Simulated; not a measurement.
**How many bands does the GW gap of Ge4H (hydrogen-terminated (111) film, 8 layers) need?**

Aim: see how the G0W0 gap of Ge4H (hydrogen-terminated (111) film, 8 layers) on PBEsol moves with empty bands and screening cutoff, and what each rung costs.

Method: G0W0 on PBEsol, plane waves, PAW; PAW set soft_1.

## Step 1: The starting structure

The cell holds 10 atoms: 8 Ge and 2 H. Its edges and angles: a = 4.041 Å, b = 4.041 Å, c = 50.400 Å, α = 90.0°, β = 90.0°, γ = 120.0°. It derives from Ge. Vacuum lies along c.

The structure was relaxed with PBEsol (ions only). The runs that relaxed it are not among those shown. The Coulomb interaction is cut off across the vacuum.

## Step 2: 424 empty bands, screening to 41 eV

Now the one-shot GW correction: screening in the RPA, then the self-energy of the levels asked for. This step takes PAW set soft_1 files.

input.yaml reads:

```yaml
crystal:
  lattice:
    - [4.0408182696, 0.0, 0.0]
    - [-2.0204091348, 3.4994512736, 0.0]
    - [0.0, 0.0, 50.4]
  atoms:
    - { symbol: Ge, position: [0.3333333333, 0.6666666667, 0.3959602925] }
    - { symbol: Ge, position: [0.0, 0.0, 0.4111748767] }
    - { symbol: Ge, position: [0.0, 0.0, 0.4597187344] }
    - { symbol: Ge, position: [0.6666666667, 0.3333333333, 0.4756680567] }
    - { symbol: Ge, position: [0.6666666667, 0.3333333333, 0.5243319433] }
    - { symbol: Ge, position: [0.3333333333, 0.6666666667, 0.5402812656] }
    - { symbol: Ge, position: [0.3333333333, 0.6666666667, 0.5888251233] }
    - { symbol: Ge, position: [0.0, 0.0, 0.6040397075] }
    - { symbol: H, position: [0.3333333333, 0.6666666667, 0.3651328831] }
    - { symbol: H, position: [0.0, 0.0, 0.6348671169] }
  periodic: [true, true, false]
kpoints:
  mp_grid: { grid: [6, 6, 1] }
hamiltonian:
  xc: pbesol
  pseudopotentials: { kind: paw, paw: { folder: soft_1 }, xc_functional: pbe }
scf:
  occupations: { method: fixed }
gw:
  n_empty_bands: 424
  ecut_chi: 41
  qp_bands: [v3, c3]
  qp_kpoints: band_edges
  screening: { model: contour_deformation }
```

The run is started by

```bash
> dft run input.yaml --threads 3 --pin off --max-ram 92160MiB --backend cuda --events-out ev --progress --plain --runs-dir out --devices 1 --max-vram 13GiB
```

Numbers of over 12 decimals in the logs are rounded to 6 here.

The log of the run:

```text
GPUs: using 1 of 1 available (devices: 1).
Engine: dft, x86_64-unknown-linux-gnu
Pseudopotentials: kind: paw
Pseudopotential: Ge, paw, valence charge 14, recommended cutoff 420 eV (normal), soft_1/Ge.paw
Pseudopotential: H, paw, valence charge 1, recommended cutoff 420 eV (normal), soft_1/H.paw
Functional definition: PBEsol
  exchange = pbesol_x
  correlation = pbesol_c
device memory: the entry about to start is reckoned to put 5.4 GiB on a device that reports 33.5 GiB free (of which the cap on the GPU budget leaves the run 13.0 GiB)
GPU FFT provider: cuFFT
GPU libraries: cuBLAS 13.8.2, cuFFT 12.4.0, cuSOLVER 12.3.4
Crystal: 10 atoms, lattice volume = 712.689 Å³
Basis set: ecut = 420 eV, 13969 PW (Γ)
Bands: 69, of which v1, the nominal top of the filled ones, is band 57 counted from 1 (56 counted from 0)
Symmetry: 12 space group operations
Space group: P-3m1 (ITA 164), of the structure as read, at distance tolerance 8.9e-5 Å
k-points: 7 of 36
Non-local potential: Ge, projectors of the file, l = 0: 2, l = 1: 2, l = 2: 3, l = 3: 1
Non-local potential: H, projectors of the file, l = 0: 2, l = 1: 1
PAW form: soft (Blöchl's): semilocal exchange-correlation on the pseudo side does not see the compensation charge
PAW frozen core: Ge, regenerated for the run's functional, and the local potential with it (the file was generated under x = pbe(κ = 0.804, μ = 0.219515), c = pbe(β = 0.066725))
PAW one-centre angular grid: Ge, 590 points (default); XC on 64 Gauss nodes
PAW one-centre angular grid: H, 110 points (default); XC on 64 Gauss nodes
Initial density: superposition of atomic densities (neutral atoms: chi_scale 0, normalization atom)
Initial wavefunctions: pseudopotential atomic-orbital guess
GPU buffer pool allocated for 324000 grid points (all kernels)
GPU transforms: local potential and band sums: pruned to the plane-wave sphere, on 27×27×360
Functional: x = pbesol(κ = 0.804, μ = 0.123457), c = pbesol(β = 0.046)
iter 1 solved again at ethr=2.69e-3 eV; its pass at ethr=3.10e-3 eV (dr2=3.07e0 eV) is discarded
SCF iter   1: F=—  HF=-34059.368274 eV  |F-HF|=—  |Δ(HF+E_count)|=         —  Δρ=2.27e-2  dr2=3.04e0  ethr=2.69e-3  ⟨swp⟩=1.0  Hψ=2229  notcnv=0  defer=58
preconditioner: auto → Resta (q_TF=auto, 2.010 Å⁻¹)  ε∞=1.4  [insulator: Δε(μ)=0.317 eV  Ē_g=22.166 eV  n_scr=122 (ndim 8)  ℏωp=14.9 eV  f_vac=0.696  ε∞_Penn≈1.4  vacuum switching on, ρ_ref=3.6e-2 e/Å³]
SCF iter   2: F=—  HF=-34058.779019 eV  |F-HF|=—  |Δ(HF+E_count)|=   5.89e-1  Δρ=1.05e-2  dr2=6.53e-1  ethr=2.67e-3  ⟨swp⟩=2.1  Hψ=537  notcnv=0  defer=68
SCF iter   3: F=—  HF=-34058.771871 eV  |F-HF|=—  |Δ(HF+E_count)|=   7.15e-3  Δρ=3.25e-3  dr2=9.67e-1  ethr=5.72e-4  ⟨swp⟩=3.7  Hψ=729  notcnv=0  defer=69
SCF iter   4: F=—  HF=-34058.647872 eV  |F-HF|=—  |Δ(HF+E_count)|=   1.24e-1  Δρ=1.24e-3  dr2=1.65e-2  ethr=5.72e-4  ⟨swp⟩=4.3  Hψ=607  notcnv=0  defer=69
SCF iter   5: F=—  HF=-34058.646457 eV  |F-HF|=—  |Δ(HF+E_count)|=   1.41e-3  Δρ=5.29e-4  dr2=1.60e-3  ethr=1.45e-5  ⟨swp⟩=3.9  Hψ=724  notcnv=0  defer=69
SCF iter   6: F=—  HF=-34058.646552 eV  |F-HF|=—  |Δ(HF+E_count)|=   9.53e-5  Δρ=1.93e-4  dr2=1.51e-4  ethr=1.40e-6  ⟨swp⟩=3.0  Hψ=632  notcnv=0  defer=69
SCF iter   7: F=—  HF=-34058.646590 eV  |F-HF|=—  |Δ(HF+E_count)|=   3.77e-5  Δρ=3.29e-5  dr2=7.66e-6  ethr=1.32e-7  ⟨swp⟩=3.0  Hψ=900  notcnv=0  defer=68
SCF iter   8: F=—  HF=-34058.646593 eV  |F-HF|=—  |Δ(HF+E_count)|=   2.81e-6  Δρ=1.18e-5  dr2=9.68e-7  ethr=6.72e-9  ⟨swp⟩=3.7  Hψ=951  notcnv=0  defer=66
SCF iter   9: F=—  HF=-34058.646593 eV  |F-HF|=—  |Δ(HF+E_count)|=   5.59e-7  Δρ=3.56e-6  dr2=1.12e-7  ethr=8.49e-10  ⟨swp⟩=3.7  Hψ=976  notcnv=0  defer=66
SCF iter  10: F=-34058.646593 eV  HF=-34058.646593 eV  |F-HF|=4.29e-9  |Δ(HF+E_count)|=   2.15e-8  Δρ=7.64e-7  dr2=7.95e-9  ethr=8.77e-11  ⟨swp⟩=17.6  Hψ=2282  notcnv=0
SCF 1 converged in 10 iterations: F = -34058.646593 eV  dr2 = 7.95e-9
  greatest PAW one-centre occupation: 0.998 electrons in one spin orbital (limit 2), on the Ge atom at site 7 (counted from 0), in its partial waves of l = 2
device memory: the entry about to start is reckoned to put 6.3 GiB (of the 6.5 GiB reckoned in all, the device holds 0.2 GiB already) on a device that reports 33.2 GiB free (of which the cap on the GPU budget leaves the run 12.8 GiB)
NSCF: frozen V_eff on 7 k-points
the band table was solved once the SCF had ended and its energy, with any forces and stress, was formed, with the checks that follow a solve (2239 applications of the Hamiltonian). They found nothing against the state; the energy, forces and stress were not computed again (output.eigenvalues in the input reference)
device memory: the entry about to start is reckoned to put 7.4 GiB on a device that reports 33.3 GiB free (of which the cap on the GPU budget leaves the run 13.0 GiB)
NSCF: frozen V_eff on 7 k-points
G₀W₀ screening: q 1/7
[... further progress lines ...]
SCF converged after 10 iterations
Free energy (F): -34058.646593 eV
Harris-Foulkes:  -34058.646593 eV  (|F-HF|=4.29e-9)
Internal energy: -34058.646593 eV  (E = F + TS)
E sigma→0 (E₀):  -34058.646593 eV
Fermi energy:    -4.410669 eV
--- Per-component energies (eV) ---
  E_band       = -2642.366865
  E_kinetic    = 766.806672
  E_local      = -706798.211134  (includes V_loc(G=0)·N_el)
  E_nonlocal   = 1758.934210
  E_hartree    = 352255.985326
  E_xc         = -583.805579
  E_vxc        = -540.934890  (∫ρ·V_xc dr)
  E_paw        = -15783.668120  (= ΣΔE_a)
  E_vpaw       = -2340.900758  (= ΣTr[D̂ρ^β])
  E_aug_tail   = -0.001682  (compensation charges beyond the density's cutoff)
  E_ewald      = 334317.970210
  E_core_change = 7.343502  (= ΣΔE_core)
  E_smearing   = -0.000000  (= −TS)
  E_closure    = 0.000000  (closes the sum)
  Σ components = -34058.646593   (vs F -34058.646593, Δ=0.00e0)
--- Band table (eV; the first three rows and the last of 7) ---
  k-point 0: bands = [... 53 lower, -4.8408, -4.8408, -4.4107, -4.4107, -4.1872, -3.9887, -3.7816, -3.5956, ... 8 higher]
  k-point 1: bands = [... 53 lower, -5.8071, -5.3094, -5.2744, -4.8351, -2.8620, -2.7124, -2.6002, -2.5008, ... 8 higher]
  k-point 2: bands = [... 53 lower, -6.5338, -6.0079, -5.8810, -5.5105, -3.3830, -3.2578, -2.9923, -2.6502, ... 8 higher]
  k-point 6: bands = [... 53 lower, -7.7699, -6.7168, -6.7168, -6.6934, -2.2473, -2.1305, -2.1305, -0.7228, ... 8 higher]
  ° read free of the cell's end (the report's vacuum.weakly_bound_levels)
--- G₀W₀: contour deformation, 8 samples at zero and on the imaginary axis and 2 off it, 36 q-points, 424 empty bands' worth ---
  eigenvalues of the whole cell's RPA ε∞ on this k-mesh (on a slab, of 1 + 4πα/V) = 1.2540, 19.4505, 19.4505; static W/v taken at q = 0 is 0.196338
  gw.qp_kpoints: band_edges: 5 of 7 stored k-points solved, in 1 pass; an edge of the gap read off the rows below is read off those points alone
    valence top: of the k-points left out ik 4 came nearest to being solved in a further pass, in band 57 (counted from 1, as in the quasiparticle table): it holds the edge there only if its correction is more favourable than any solved in that band by at least 0.965 eV; those differ by 0.149 eV
    conduction bottom: of the k-points left out ik 5 came nearest to being solved in a further pass, in band 59 (counted from 1, as in the quasiparticle table): it holds the edge there only if its correction is more favourable than any solved in that band by at least 1.661 eV; those differ by 0.464 eV
  `?` marks the rows in doubt; gw_qp.tsv's column doubts and the gw_qp event give each row's grounds
    ik  band        ε_KS         Σx   Σc(E_QP)       V_xc       Z   E_QP_lin       E_QP  E_QP is
     0    55     -4.8408   -15.0994     1.2130   -13.9677  0.6828    -4.7601    -4.7594  root
     0    56     -4.4107   -15.1535     1.0481   -14.2308  0.7044    -4.2868    -4.2853  root
     0    57     -4.4107   -15.1535     1.0481   -14.2308  0.7044    -4.2868    -4.2853  root
     0    58     -4.1872   -10.1690    -3.1248   -13.8212  0.7066    -3.5877    -3.6599  root ?
     0    59     -3.9887   -10.5891    -2.9547   -14.2815  0.6993    -3.3150    -3.2510  root ?
     0    60     -3.7816   -11.4936    -2.8809   -15.2123  0.6965    -3.0325    -2.9439  root
     1    55     -5.3094   -14.9652     1.3649   -13.6501  0.6843    -5.2592    -5.2596  root
     1    56     -5.2744   -14.7820     1.3274   -13.5062  0.6993    -5.2232    -5.2229  root
     1    57     -4.8351   -15.0387     1.1740   -13.9635  0.7011    -4.7373    -4.7363  root
     1    58     -2.8620    -9.9419    -3.3832   -13.8816  0.7037    -2.2128    -2.3055  root ?
     1    59     -2.7124    -9.1258    -3.5201   -13.1047  0.6980    -2.1998    -2.2536  root ?
     1    60     -2.6002    -8.5063    -3.5009   -12.4070  0.6946    -2.1671    -2.2005  root
     2    55     -6.0079   -14.9366     1.6738   -13.2650  0.6839    -6.0057    -6.0057  root
     2    56     -5.8810   -14.8248     1.5655   -13.2748  0.6926    -5.8655    -5.8655  root
     2    57     -5.5105   -14.9941     1.4616   -13.5835  0.6952    -5.4600    -5.4596  root
     2    58     -3.3830    -8.0317    -3.3503   -11.7252  0.7076    -3.0180    -3.0398  root
     2    59     -3.2578    -9.0571    -3.3391   -12.8381  0.7055    -2.7676    -2.8159  root ?
     2    60     -2.9923    -7.9342    -3.4673   -11.7517  0.6920    -2.6358    -2.6422  root
     3    55     -6.2845   -14.9506     1.8012   -13.1347  0.6817    -6.2993    -6.2992  root
     3    56     -6.1542   -14.9123     1.7251   -13.1788  0.6892    -6.1625    -6.1625  root
     3    57     -5.7835   -15.0036     1.5860   -13.4511  0.6938    -5.7504    -5.7500  root
     3    58     -3.4858    -9.6000    -3.2224   -13.3013  0.7062    -2.9441    -3.0069  root ?
     3    59     -3.4790    -7.4382    -3.4584   -11.1707  0.7074    -3.1929    -3.2049  root
     3    60     -3.1146    -7.8461    -3.4725   -11.6616  0.6851    -2.7773    -2.7716  root
     6    55     -6.7168   -14.7291     1.9451   -12.7337  0.6777    -6.7671    -6.7671  root
     6    56     -6.7168   -14.7291     1.9451   -12.7337  0.6777    -6.7671    -6.7671  root
     6    57     -6.6934   -14.6441     1.8773   -12.7433  0.6831    -6.7170    -6.7168  root
     6    58     -2.2473    -7.6028    -3.7132   -11.6805  0.7062    -1.8569    -1.8828  root
     6    59     -2.1305    -7.5605    -3.7263   -11.6545  0.7034    -1.7363    -1.7626  root
     6    60     -2.1305    -7.5605    -3.7263   -11.6545  0.7034    -1.7363    -1.7626  root
```

Run time: 64 s. Hardware: 1 × NVIDIA H100 80GB HBM3 (shared by 6 runs) with 3 threads of AMD EPYC 7R13 (Zen 3), shared host; peak memory 2.4 GiB; 1.7 min of CPU time.

Numbers from this step:

- bands summed: 481
- plane waves in the screening matrix: 425
- q-points in the mesh: 36
- G0W0 gap on the mesh: 0.6254 eV
- k of the valence top: 0, 0, 0
- k of the conduction bottom: 0, 0, 0
- starting gap on the mesh: 0.2234 eV
- Z at the valence top: 0.7044
- Z at the conduction bottom: 0.7066
- least direct G0W0 gap on the computed points: 0.6254 eV

The gap on the mesh goes from 0.22 eV to 0.63 eV, a correction of +0.40 eV. The program marks an edge row as in doubt. Between the two edge states, bare exchange in place of the xc potential would open the gap by 4.57 eV, and correlation takes back 4.17 eV.

## Step 3: 1051 empty bands, screening to 75 eV

Another rung: the empty bands reach about as high as the screening cutoff, so the two stay in balance.

Edit input.yaml of step 2 so:

```diff
@@ -24,5 +24,6 @@
   occupations: { method: fixed }
+  convergence: { dr2_threshold: 1.0e-10 }
 gw:
-  n_empty_bands: 424
-  ecut_chi: 41
+  n_empty_bands: 1051
+  ecut_chi: 75.0
   qp_bands: [v3, c3]
```

The log of the run:

```text
GPUs: using 1 of 1 available (devices: 1).
[...]
GPU FFT provider: cuFFT
GPU libraries: cuBLAS 13.8.2, cuFFT 12.4.0, cuSOLVER 12.3.4
Crystal: 10 atoms, lattice volume = 712.689 Å³
Basis set: ecut = 420 eV, 13969 PW (Γ)
Bands: 69, of which v1, the nominal top of the filled ones, is band 57 counted from 1 (56 counted from 0)
[... 1 set-up line left out ...]
[...]
k-points: 7 of 36
[...]
GPU buffer pool allocated for 324000 grid points (all kernels)
[...]
SCF iter  13: F=-34058.646593 eV  HF=-34058.646593 eV  |F-HF|=2.84e-10  |Δ(HF+E_count)|=  3.42e-10  Δρ=2.02e-8  dr2=9.21e-12  ethr=1.00e-12  ⟨swp⟩=2.4  Hψ=970  notcnv=0
SCF 1 converged in 13 iterations: F = -34058.646593 eV  dr2 = 9.21e-12
[...]
NSCF: frozen V_eff on 7 k-points
[...]
G₀W₀ screening: q 1/7
[... further progress lines ...]
SCF converged after 13 iterations
Free energy (F): -34058.646593 eV
[...]
Internal energy: -34058.646593 eV  (E = F + TS)
E sigma→0 (E₀):  -34058.646593 eV
Fermi energy:    -4.410650 eV
[...]
--- Band table (eV; the first three rows and the last of 7) ---
  k-point 0: bands = [... 53 lower, -4.8407, -4.8407, -4.4107, -4.4107, -4.1872, -3.9887, -3.7816, -3.5956, ... 8 higher]
  k-point 1: bands = [... 53 lower, -5.8071, -5.3094, -5.2744, -4.8350, -2.8620, -2.7124, -2.6002, -2.5008, ... 8 higher]
  k-point 2: bands = [... 53 lower, -6.5337, -6.0079, -5.8810, -5.5105, -3.3830, -3.2577, -2.9923, -2.6502, ... 8 higher]
  k-point 6: bands = [... 53 lower, -7.7699, -6.7168, -6.7168, -6.6934, -2.2473, -2.1304, -2.1304, -0.7228, ... 8 higher]
  ° read free of the cell's end (the report's vacuum.weakly_bound_levels)
[...]
0    55     -4.8407   -15.0994     0.8971   -13.9677  0.6775    -5.0696    -5.0753  root
     0    56     -4.4107   -15.1535     0.7234   -14.2308  0.6997    -4.6160    -4.6100  root
     0    57     -4.4107   -15.1535     0.7234   -14.2308  0.6997    -4.6160    -4.6100  root
     0    58     -4.1872   -10.1690    -3.3286   -13.8212  0.7038    -3.8465    -3.8637  root
     0    59     -3.9887   -10.5891    -3.3243   -14.2815  0.6965    -3.5916    -3.6206  root
     0    60     -3.7816   -11.4936    -3.3097   -15.2123  0.6929    -3.3501    -3.3726  root
     1    55     -5.3094   -14.9652     1.0578   -13.6501  0.6781    -5.5570    -5.5667  root
     1    56     -5.2744   -14.7820     1.0411   -13.5062  0.6948    -5.5172    -5.5092  root
[...]
6    57     -6.6934   -14.6441     1.6264   -12.7433  0.6801    -6.9792    -6.9677  root
     6    58     -2.2473    -7.6028    -3.8815   -11.6805  0.7043    -2.0452    -2.0511  root
     6    59     -2.1304    -7.5605    -3.8924   -11.6545  0.7010    -1.9229    -1.9288  root
     6    60     -2.1304    -7.5605    -3.8924   -11.6545  0.7010    -1.9229    -1.9288  root
```

The job ended after 88 s (1 × NVIDIA H100 80GB HBM3 (shared by 6 runs) with 3 threads; peak memory 4.7 GiB; 2.4 min of CPU time).

Numbers from this step:

| Item | Value |
| --- | --- |
| bands summed | 1108 |
| plane waves in the screening matrix | 1013 |
| q-points in the mesh | 36 |
| G0W0 gap on the mesh | 0.7464 eV |
| k of the valence top | 0, 0, 0 |
| k of the conduction bottom | 0, 0, 0 |
| starting gap on the mesh | 0.2234 eV |
| Z at the valence top | 0.6997 |
| Z at the conduction bottom | 0.7038 |
| least direct G0W0 gap on the computed points | 0.7464 eV |

Against the run with 6×6×1 mesh, 424 empty bands, screening to 41 eV, PAW set soft_1 files, the gap moves by +0.12 eV.

## Step 4: Convergence and cost

Times are wall times on 1 × NVIDIA H100 80GB HBM3 (shared by 6 runs) with 3 threads of AMD EPYC 7R13 (Zen 3), shared host, good to a factor of about two.

| mesh | files | frequency | bands summed | cutoff (eV) | start (eV) | G0W0 (eV) | time | host memory (GiB) |
| --- | --- | --- | --- | --- | --- | --- | --- | --- |
| 6×6×1 | PAW set soft_1 | contour deformation | 481 | 41 | 0.223 | 0.625 | 64 s | 2.4 |
| 6×6×1 | PAW set soft_1 | contour deformation | 1108 | 75 | 0.223 | 0.746 | 88 s | 4.7 |

How the two edges are built up, in eV (the quasiparticle level is the starting level plus Σx plus Σc less Vxc):

| run | edge | start | Σx | Σc | Vxc | Z | QP |
| --- | --- | --- | --- | --- | --- | --- | --- |
| 481 bands | valence top | -4.41 | -15.15 | 1.05 | -14.23 | 0.70 | -4.29 |
| 481 bands | conduction bottom | -4.19 | -10.17 | -3.12 | -13.82 | 0.71 | -3.66 |
| 1108 bands | valence top | -4.41 | -15.15 | 0.72 | -14.23 | 0.70 | -4.61 |
| 1108 bands | conduction bottom | -4.19 | -10.17 | -3.33 | -13.82 | 0.70 | -3.86 |

## Step 5: Outcome

| Quantity | Value |
| --- | --- |
| 481 bands, 41 eV | 0.625 eV |
| 1108 bands, 75 eV | 0.746 eV |
| mesh and start | 6×6×1, PBEsol |

What this shows: From 481 to 1108 bands the gap moves by +0.12 eV. Σc changes by −0.32 eV at the valence top and −0.20 eV at the conduction bottom, so the levels themselves move more than the gap between them. In a film the band edges may be surface states, so its gap need not approach the bulk's. At these cutoffs the gaps of films stand short of the band limit, often by tenths of an eV, while the trend with thickness is less touched. The mesh in the plane is coarse for a sheet; gap and any exciton binding can still move on denser ones. The many-body steps are scalar-relativistic: spin-orbit coupling is not in them.

[Paths, hosts, dates, memory and timing lines, banners, echoed tables and standing remarks are left out of the program output.]

[Logs are printed without paths, hosts, clocks, repeated set-up lines and the standing remarks that a program may print on its own settings, such as how far it seeks lower states.]

[Runs of the session that timed out or met a known fault of the program may be left out.]

[Cells called generated may have been cut or substituted from an entry of the Crystallography Open Database or the Materials Project.]

[Hosts, paths, dates, database ids (printed as entryN), source tags and the programs' standing remarks are cut or masked in the printed files.]
